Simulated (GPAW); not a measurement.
# N K-edge XANES of rock-salt (TiN)₁₋ₓ(ZrN)ₓ at x = 0.5, part 2 of 3

What does the N K edge look like in rock-salt (TiN)₁₋ₓ(ZrN)ₓ at x = 0.5?

GPAW 26.7.0; X-ray absorption from dipole matrix elements to empty bands, plane-wave PAW LDA.

So far. Step 3 (The field without a hole): The mesh shows no gap, so the system is treated as a metal and the core electron is put at the Fermi level (neutral cell).

**5. Spectrum with XCH, N atom 4**

The holes are 6.2 Å apart. In GPAW the data set carries the hole's charge, so charge=0 means a charged cell and charge=-1 a neutral one. The excited electron is kept in the cell, where it fills the lowest empty states and screens the hole. After the field has converged, empty bands are computed with the density fixed and the dipole matrix elements are summed.

The absorber has 2 Ti at 2.16 to 2.20 Å, 2 Zr at 2.20 Å, 1 Ti at 2.21 Å and 1 Zr at 2.25 Å (distorted octahedral).

The input, xas.py:

```python
import numpy as np
from ase import Atoms
from ase.parallel import parprint, paropen
from gpaw import GPAW, PW, FermiDirac, Mixer, MixerDif, setup_paths
from gpaw.test import gen
setup_paths.insert(0, '.')
gen('N', name='fch1s', xcname='LDA', corehole=(1, 0, 1), write_xml=True)
from gpaw.mpi import world
world.barrier()

atoms = Atoms('ZrNTiNZrNTiNTiNTiNZrNZrN',
    cell=[[0, 4.409, 4.409],
     [4.409, 0, 4.409],
     [4.409, 4.409, 0]],
    scaled_positions=[[0.9993001, 0.0002058, 0.9998423],
     [0.7495998, 0.2392773, 0.2608938],
     [0.9995345, 0.9987943, 0.5003272],
     [0.7547404, 0.2445485, 0.7445136],
     [0.0000287, 0.4993157, 0.0007687],
     [0.7442685, 0.7554895, 0.2554973],
     [0.9985192, 0.5014534, 0.5018493],
     [0.7503212, 0.7604851, 0.7391391],
     [0.5012479, 0.998854, 0.9974602],
     [0.2500215, 0.2393323, 0.2608761],
     [0.4998563, 0.9999695, 0.5003698],
     [0.2549382, 0.2446851, 0.7444902],
     [0.5000187, 0.5007365, 0.9996518],
     [0.244369, 0.7561067, 0.2548395],
     [0.4995804, 0.5001887, 0.5000154],
     [0.2496739, 0.7606853, 0.7393384]],
    pbc=True)
atoms.calc = calc = GPAW(legacy_gpaw=True, mode=PW(500, force_complex_dtype=True), xc='LDA', setups={3: 'fch1s'},
    kpts={'size': (4, 4, 4), 'gamma': True}, occupations=FermiDirac(0.1),
    charge=-1, mixer=Mixer(0.1, 5, 50), maxiter=150,
    convergence={'density': 0.0001, 'eigenstates': 1e-6}, txt='scf.txt')
energy = atoms.get_potential_energy() + calc.get_reference_energy()
ef = calc.get_fermi_level()
out = dict(energy=energy, fermi=ef, forces=atoms.get_forces().tolist())
parprint(f'all-electron energy {energy:.4f} eV, Fermi level {ef:.4f} eV')
ev = np.array([[calc.get_eigenvalues(k, s) for k in range(len(calc.get_ibz_k_points()))] for s in range(calc.get_number_of_spins())])
out['homo'], out['lumo'], out['counts'] = ev[ev < ef].max(), ev[ev > ef].min(), sorted(set((ev < ef).sum((0, 2)).tolist()))
out['filled'] = (ev[:, 0] < ef).sum(1).tolist()

from ase.units import Ha
from gpaw.xas import dipole_matrix_elements
nb = int(calc.get_number_of_electrons() / 2) + 130
top, nb = nb, nb + 8 + nb // 12
nscf = calc.fixed_density(kpts={'size': (6, 6, 6), 'gamma': True}, nbands=nb,
    convergence={'bands': top, 'eigenstates': 5e-3}, maxiter=60, txt='nscf.txt')
cell = atoms.cell.array
ops = [cell.T @ U.T @ np.linalg.inv(cell.T) for U in nscf.wfs.kd.symmetry.op_scc]
E = np.arange(-6, 30, 0.1)
fwhm = np.interp(E, [4, 25], [0.9, 3.5])
Y, X, zero, highest = 0, 0, 1e9, 1e9
for spin in range(nscf.get_number_of_spins()):
    wfs = nscf.wfs
    mine = wfs.bd.get_slice()  # this rank's bands
    A = dipole_matrix_elements(wfs.setups[3])
    eps = np.zeros((wfs.kd.nibzkpts, nb))
    d = np.zeros((3, A.shape[1], wfs.kd.nibzkpts, nb), complex)
    for kpt in wfs.kpt_u:
        if kpt.s == spin and 3 in kpt.P_ani:
            eps[kpt.k, mine] = kpt.eps_n * Ha
            d[:, :, kpt.k, mine] = (kpt.weight * wfs.nspins / 2) ** 0.5 * np.inner(A, kpt.P_ani[3])
    world.sum(eps)
    world.sum(d)
    T = np.einsum('amkn,bmkn->abkn', d, d.conj()).real
    T = sum(np.einsum('ai,ijkn,bj->abkn', R, T, R) for R in ops) / len(ops)
    empty = eps > ef
    zero, highest = min(zero, eps[empty].min()), min(highest, eps[:, top - 1].min())
    lines = [(eps, T, empty)] if spin == 0 else lines + [(eps, T, empty)]
for eps, T, empty in lines:
    f = np.einsum('aakn->akn', T).reshape(3, -1)
    x = eps.ravel() - zero
    w = np.interp(x, E, fwhm) / 2.35482
    g = np.exp(-0.5 * ((E[:, None] - x) / w) ** 2) / (w * (2 * np.pi) ** 0.5)
    Y = Y + (f * empty.ravel()) @ g.T
    X = X + (f * ~empty.ravel()) @ g.T
out.update(E=E.round(2).tolist(), xas=Y.tolist(), xes=X.tolist(), zero=zero, valid=highest - zero, nk=len(eps), nb=nb)
for i in range(0, len(E), 10):
    parprint(f'{E[i]:7.2f}', *(f'{v:10.3e}' for v in Y[:, i]))
import json
with paropen('out.json', 'w') as f:
    json.dump(out, f)
```

Launch:

```
> OMP_NUM_THREADS=1 mpirun -n 4 gpaw python xas.py
```

Numbers of over 12 decimals in the logs are rounded to 6 here.

What it wrote:

```text
Input parameters:
  charge: -1
  convergence: {density: 0.0001,
                eigenstates: 1e-06}
  kpts: {gamma: True,
         size: (4, 4, 4)}
  maxiter: 150
  mixer: {backend: pulay,
          beta: 0.1,
          method: separate,
          nmaxold: 5,
          weight: 50}
  mode: {ecut: 500.0,
         force_complex_dtype: True,
         name: pw}
  occupations: {fixmagmom: False,
                name: fermi-dirac,
                width: 0.1}
  setups: {3: fch1s}

Initialize ...

[... PAW data sets ...]

Reference energy: -495192.302320  # eV

Spin-paired calculation

[... convergence settings ...]
Symmetries present (total): 1
  [... symmetry matrices ...]

64 k-points: 4 x 4 x 4 Monkhorst-Pack grid + [1/8,1/8,1/8]
36 k-points in the irreducible part of the Brillouin zone
       k-points in crystal coordinates                weights
   0:     0.00000000    0.00000000    0.00000000          1/64
   1:     0.00000000    0.00000000    0.25000000          2/64
   2:     0.00000000    0.00000000    0.50000000          1/64
   3:     0.00000000    0.25000000   -0.25000000          2/64
   4:     0.00000000    0.25000000    0.00000000          2/64
   5:     0.00000000    0.25000000    0.25000000          2/64
   6:     0.00000000    0.25000000    0.50000000          2/64
   7:     0.00000000    0.50000000    0.00000000          1/64
   8:     0.00000000    0.50000000    0.25000000          2/64
   9:     0.00000000    0.50000000    0.50000000          1/64
          ...
  35:     0.50000000    0.50000000    0.50000000          1/64

Wave functions: Plane wave expansion
  Cutoff energy: 500.000 eV
  Number of coefficients (min, max): 4285, 4360
  Pulay-stress correction: 0.000000 eV/Ang^3 (de/decut=0.000000)
  Using FFTW library
  Wavefunction extrapolation:
    Improved wavefunction reuse through dual PAW basis

Occupation numbers: Fermi-Dirac:
  width: 0.1000  # eV

Eigensolver
   Davidson(niter=2)

Densities:
  Coarse grid: 35*35*35 grid
  Fine grid: 70*70*70 grid
  Total Charge: 0.000000

Density mixing:
  Method: separate
  Backend: pulay
  Linear mixing parameter: 0.1
  old densities: 5
  Width of damping distribution: 1.1
  Damping of long wavelength oscillations: 50

[... Hamiltonian set-up ...]
Number of atoms: 16
Number of atomic orbitals: 136
Number of bands in calculation: 87
Number of valence electrons: 137
Bands to converge: occupied

... initialized

Initializing position-dependent things.

Density initialized from atomic densities
Creating initial wave functions:
  87 bands from LCAO basis set

                      Ti

                 Ti   N    Ti
               N  Zr Ti
                 N    Zr

          N    Zr    N
              N

               N
         N
       Zr

Atomic positions and initial magnetic moments

Positions:
   0 Zr     4.409212    8.814219    4.406822    ( 0.0000,  0.0000,  0.0000)
   1 N      2.205254    4.455266    4.359959    ( 0.0000,  0.0000,  0.0000)
   2 Ti     6.609627    6.612890    8.810632    ( 0.0000,  0.0000,  0.0000)
   3 N      4.360775    6.610211    4.405865    ( 0.0000,  0.0000,  0.0000)
   4 Zr     2.204872    0.003516    2.201609    ( 0.0000,  0.0000,  0.0000)
   5 N      4.457441    4.407967    6.612433    ( 0.0000,  0.0000,  0.0000)
   6 Ti     4.423562    6.615125    6.613379    ( 0.0000,  0.0000,  0.0000)
[...]
13 N      4.457262    2.201010    4.411097    ( 0.0000,  0.0000,  0.0000)
  14 Zr     4.409900    4.407218    4.407982    ( 0.0000,  0.0000,  0.0000)
  15 N      6.613604    4.360555    4.454674    ( 0.0000,  0.0000,  0.0000)

Unit cell:
           periodic     x           y           z      points  spacing
  1. axis:    yes    0.000000    4.409000    4.409000    35     0.1455
  2. axis:    yes    4.409000    0.000000    4.409000    35     0.1455
  3. axis:    yes    4.409000    4.409000    0.000000    35     0.1455

  Lengths:   6.235268   6.235268   6.235268
  Angles:   60.000000  60.000000  60.000000

Effective grid spacing dv^(1/3) = 0.1587

iter:   1  -198.264736
iter:   2  -186.562001   -0.34  -1.00
iter:   3  -177.721377   +0.16  -1.11
iter:   4  -177.535778   -0.85  -1.43
iter:   5  -177.919215   -1.51  -1.50
iter:   6  -177.293438   -1.29  -1.52
iter:   7  -177.189198   -1.77  -1.82
iter:   8  -177.201609   -2.21  -2.18
iter:   9  -177.174086c  -2.50  -2.33
iter:  10  -177.169507c  -2.85  -2.64
iter:  11  -177.168737c  -3.35  -2.89
iter:  12  -177.167204c  -3.77  -2.96
iter:  13  -177.167181c  -4.17  -3.07
iter:  14  -177.166984c  -4.46  -3.13
iter:  15  -177.166959c  -4.95  -3.32
iter:  16  -177.166970c  -4.54  -3.43
iter:  17  -177.166936c  -5.63  -3.81
iter:  18  -177.166916c  -6.11c -3.98
iter:  19  -177.166912c  -6.45c -4.15c

Converged after 19 iterations.

Dipole moment: (0.519141, 0.829831, 0.583167) |e|*Ang

Energy contributions relative to reference atoms: (reference = -495192.302320)

Kinetic:       +108.111496
Potential:     -117.690254
External:        +0.000000
XC:            -167.706047
Entropy (-ST):   -0.264695
Local:           +0.250240
SIC:             +0.000000
--------------------------
Free energy:   -177.299260
Extrapolated:  -177.166912

Showing only first 2 kpts
 Kpt  Band  Eigenvalues  Occupancy
  0    66     10.00930    2.00000
  0    67     11.89451    1.99037
  0    68     11.89827    1.99001
  0    69     11.90097    1.98974

  1    66     10.44223    2.00000
  1    67     12.26289    1.67722
  1    68     12.26801    1.66312
[...]
Fermi level: 12.42768

No gap
No difference between direct/indirect transitions

Forces in eV/Ang:
  0 Zr    0.04883    1.00374    0.02014
  1 N     0.05242    0.06598   -0.02364
  2 Ti   -1.14053    0.00507    0.00696
  3 N    -0.10760    0.01090    0.02367
  4 Zr   -0.02111   -0.02073    0.01326
  5 N    -0.00964   -0.00414   -0.00291
  6 Ti    0.01999   -0.00065    1.01560
[...]
13 N    -0.02531    0.01973   -0.02502
 14 Zr    0.05477   -1.00216    0.00543
 15 N     0.06031   -0.05985    0.02019
Scalar-relativistic atomic LDA calculation for N (Nitrogen, Z=7)
Core hole in 1s state (1s occupation: 1.0)
300 radial gridpoints.
|------------------------------------------------|
|------------------------------------------------|
[... the atom generator's iteration count ...]

Energy contributions:
-------------------------
Kinetic:      +38.530757
XC:            -4.452581
Potential:    -72.816894
-------------------------
Total:        -38.738717

state      eigenvalue         ekin         rmax
-----------------------------------------------
1s^1.0 :   -16.643762    23.347388        0.145
2s^2.0 :    -1.332146     3.154276        0.915
2p^3.0 :    -0.925852     2.958273        0.782
-----------------------------------------------
(units: Bohr and Hartree)

Generating PAW setup
Kinetic energy of the core from tauc = 23.362075
Cutoffs:
rc(s)=1.140
rc(p)=1.000
rc(d)=1.090
rc(vbar)=1.120
rc(comp)=1.090
rc(nct)=1.140

Kinetic energy of the core states: 23.347388
Charge: 1.0
Core electrons: 1.0
Valence electrons: 5.0
Pseudo-core charge: 0.003881
Shape function alpha=8.417
Pseudo-electron charge 4.904142
state    eigenvalue         norm
--------------------------------
2s(2) :    -1.332146     1.098259
*s    :    -0.332146
2p(3) :    -0.925852     0.901248
*p    :     0.074148
*d    :     0.000000
--------------------------------

Diagonalizing with gridspacing h=0.050

state   all-electron     PAW
-------------------------------
2s:      -1.332146    -1.333594
2p:      -0.925852    -0.929974
*d:                   -0.063788
*f:                   -0.013854
-------------------------------
all-electron energy -495369.4692 eV, Fermi level 12.4277 eV
[...]
27.00  1.488e-04  1.647e-04  1.584e-04
  28.00  1.516e-04  1.697e-04  1.554e-04
  29.00  1.433e-04  1.563e-04  1.431e-04
```

It took 14 min on 4 MPI ranks of Arm Neoverse V1, shared host; peak memory 1.1 GiB; 56 min of CPU time.

The N K spectrum, N atom 4, excited-electron core hole (neutral cell) (energy from the lowest empty level; intensity scaled to a mean of 1 over the first 20 eV):

```tsv
E (eV)	isotropic	ε ∥ x	ε ∥ y	ε ∥ z
-2.00	0.00	0.00	0.00	0.00
-1.25	0.00	0.00	0.00	0.00
-0.50	0.13	0.13	0.17	0.09
0.25	1.00	1.01	1.30	0.69
1.00	1.34	1.36	1.44	1.22
1.75	1.75	1.45	0.92	2.89
2.50	2.21	2.11	0.75	3.76
3.25	1.57	1.98	0.49	2.23
4.00	0.99	0.95	0.54	1.47
4.75	0.77	0.84	0.88	0.60
5.50	1.08	1.55	1.33	0.36
6.25	1.36	1.76	1.68	0.65
7.00	1.39	1.33	1.98	0.86
7.75	1.40	0.80	2.68	0.73
8.50	1.30	0.81	2.30	0.79
9.25	1.13	1.07	1.16	1.15
10.00	1.07	1.14	0.73	1.33
10.75	1.09	1.14	0.71	1.41
11.50	1.24	1.33	0.92	1.48
12.25	1.26	1.39	1.14	1.24
13.00	0.97	1.02	1.04	0.85
13.75	0.65	0.60	0.70	0.63
14.50	0.48	0.43	0.45	0.56
15.25	0.45	0.43	0.34	0.57
16.00	0.46	0.47	0.35	0.57
16.75	0.46	0.48	0.37	0.52
17.50	0.41	0.44	0.37	0.43
18.25	0.35	0.37	0.35	0.35
19.00	0.32	0.32	0.32	0.31
19.75	0.31	0.32	0.32	0.31
20.50	0.33	0.34	0.32	0.33
21.25	0.37	0.39	0.35	0.37
22.00	0.43	0.47	0.41	0.43
22.75	0.54	0.59	0.51	0.54
23.50	0.70	0.75	0.67	0.69
24.25	0.88	0.91	0.86	0.88
25.00	1.05	1.04	1.04	1.06
25.75	1.18	1.14	1.19	1.21
26.50	1.27	1.20	1.31	1.29
27.25	1.32	1.25	1.39	1.32
28.00	1.32	1.26	1.41	1.29
28.75	1.26	1.22	1.34	1.22
29.50	1.13	1.11	1.18	1.11
```

Main maxima below 24 eV (height): 2.5 eV (2.21), 6.6 eV (1.41) and 11.9 eV (1.29). A K edge sees empty p states; the first features are N p mixed into the empty d states of the Ti and Zr neighbours, and the broad ones above probably into the cations' higher empty bands.

The total-energy difference is 401.62 eV. One term is added: -7.76 eV, since the hole is spin-paired here and a spin-polarised one costs that much less in the free atom (computed apart). The photon energy is then 393.86 eV. The functional leaves an error in such absolute values: in the free atom LDA prices this hole 3.5 eV below PBE (computed apart), and PBE is itself good to a few eV.

**6. Reference energy of the cell**

The absorbing element, whose data set is made anew, changes for the next run, so it gets a reference energy of its own.

The input, scf.py:

```python
import numpy as np
from ase import Atoms
from ase.parallel import parprint, paropen
from gpaw import GPAW, PW, FermiDirac, Mixer, MixerDif, setup_paths
from gpaw.test import gen
setup_paths.insert(0, '.')
gen('Ti', name='nch1s', xcname='LDA', corehole=(1, 0, 0), write_xml=True)
from gpaw.mpi import world
world.barrier()

atoms = Atoms('ZrNTiNZrNTiNTiNTiNZrNZrN',
    cell=[[0, 4.409, 4.409],
     [4.409, 0, 4.409],
     [4.409, 4.409, 0]],
    scaled_positions=[[0.9993001, 0.0002058, 0.9998423],
     [0.7495998, 0.2392773, 0.2608938],
     [0.9995345, 0.9987943, 0.5003272],
     [0.7547404, 0.2445485, 0.7445136],
     [0.0000287, 0.4993157, 0.0007687],
     [0.7442685, 0.7554895, 0.2554973],
     [0.9985192, 0.5014534, 0.5018493],
     [0.7503212, 0.7604851, 0.7391391],
     [0.5012479, 0.998854, 0.9974602],
     [0.2500215, 0.2393323, 0.2608761],
     [0.4998563, 0.9999695, 0.5003698],
     [0.2549382, 0.2446851, 0.7444902],
     [0.5000187, 0.5007365, 0.9996518],
     [0.244369, 0.7561067, 0.2548395],
     [0.4995804, 0.5001887, 0.5000154],
     [0.2496739, 0.7606853, 0.7393384]],
    pbc=True)
atoms.calc = calc = GPAW(legacy_gpaw=True, mode=PW(500, force_complex_dtype=True), xc='LDA', setups={8: 'nch1s'},
    kpts={'size': (4, 4, 4), 'gamma': True}, occupations=FermiDirac(0.1),
    charge=0, mixer=Mixer(0.1, 5, 50), maxiter=150,
    convergence={'density': 0.0001, 'eigenstates': 1e-6}, txt='scf.txt')
energy = atoms.get_potential_energy() + calc.get_reference_energy()
ef = calc.get_fermi_level()
out = dict(energy=energy, fermi=ef, forces=atoms.get_forces().tolist())
parprint(f'all-electron energy {energy:.4f} eV, Fermi level {ef:.4f} eV')
ev = np.array([[calc.get_eigenvalues(k, s) for k in range(len(calc.get_ibz_k_points()))] for s in range(calc.get_number_of_spins())])
out['homo'], out['lumo'], out['counts'] = ev[ev < ef].max(), ev[ev > ef].min(), sorted(set((ev < ef).sum((0, 2)).tolist()))
out['filled'] = (ev[:, 0] < ef).sum(1).tolist()
import json
with paropen('out.json', 'w') as f:
    json.dump(out, f)
```

Launch:

```
> OMP_NUM_THREADS=1 mpirun -n 4 gpaw python scf.py
```

What it wrote:

```text
Input parameters:
  convergence: {density: 0.0001,
                eigenstates: 1e-06}
  kpts: {gamma: True,
         size: (4, 4, 4)}
  maxiter: 150
  mixer: {backend: pulay,
          beta: 0.1,
          method: separate,
          nmaxold: 5,
          weight: 50}
  mode: {ecut: 500.0,
         force_complex_dtype: True,
         name: pw}
  occupations: {fixmagmom: False,
                name: fermi-dirac,
[...]
4s(2) :    -0.168799     0.990650
3p(6) :    -1.425558     0.436626
4p(0) :    -0.056429     0.981035
3d(2) :    -0.164024     0.588737
*d    :     0.835976
--------------------------------

Diagonalizing with gridspacing h=0.050

state   all-electron     PAW
-------------------------------
3s:      -2.287902    -2.288205
3p:      -1.425558    -1.426242
3d:      -0.164024    -0.164519
*f:                    0.065395
-------------------------------
all-electron energy -495771.0881 eV, Fermi level 12.3589 eV
[key lines of the parts left out:]
Converged after 18 iterations.
Dipole moment: (0.535054, 0.603133, 0.594829) |e|*Ang
Free energy:   -162.184493
Fermi level: 12.35892
```

It took 3.1 min on 4 MPI ranks; peak memory 0.44 GiB.

Reference energy: -495771.088 eV with the cores included.

(Part 2 of 3 ends here.)

[Banner, clock and machine lines of the logs are left out without a mark of their own.]

[Logs are printed without paths, hosts, clocks, repeated set-up lines and the standing remarks that a program may print on its own settings, such as how far it seeks lower states.]

[Hosts, paths, dates, database ids (printed as entryN), source tags and the programs' standing remarks are cut or masked in the printed files.]

[Lists of maxima count a maximum above −3 eV only where it reaches 4 % of the highest in the window and stands out from its surroundings by 2 % of it (1.5 % where it reaches 55 %); shoulders and weaker maxima are passed over, and of the rest the first, up to two pre-edge ones and the few strongest are named.]
